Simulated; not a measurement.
Entries from a set of simulations; values are calculated unless marked as measured.

**I(V) of Al(111) / 5.0 Å vacuum / Tc(0001)**

The cell holds 23 atoms: 11 Al and 12 Tc. Its edges and angles: a = 2.862 Å, b = 2.862 Å, c = 64.536 Å, α = 90.0°, β = 90.0°, γ = 120.0°. It derives from Al and Tc. Regions: left lead, 11 atoms (11 Al); right lead, 12 atoms (12 Tc). Vacuum lies along c.

| Item | Value |
| --- | --- |
| method | plane-wave DFT, PBE, PAW files; density and current solved under bias between two reservoirs (Landauer), atoms on ideal sites; PAW set dft+soft_1 (and 1 further level or step) |
| program | unnamed code |
| settings of one run | cutoff 500 eV, 8×8×1 k-mesh, Fermi-Dirac occupations, smearing width 0.1 eV, left face Al(111), right face Tc(0001), gap 5 A, plane to plane, PAW set dft+soft 1 |
| cost | 1 run, 19 min in all on 4 threads of Arm Neoverse V1, shared host (the runs of this entry) |
| notes | The program’s warnings: xc potential rough in thin density. |
| conductance at 0 V | 8.0e13 S/m² |
| current density at -1.6 V | -1.87e14 A/m² |
| current density at -0.8 V | -8.40e13 A/m² |
| current density at 0.8 V | 7.09e13 A/m² |
| current density at 1.6 V | 1.58e14 A/m² |
| voltage drop at 1.6 V | 1.52 V |

The junction passes 1.6e14 A/m² at 1.6 V and has a conductance of 8.0e13 S/m² at 0 V. With 0.073 G0 per surface cell the junction lies between tunnelling and contact.

[Hosts, paths, dates, database ids (printed as entryN), source tags and the programs' standing remarks are cut or masked in the printed files.]
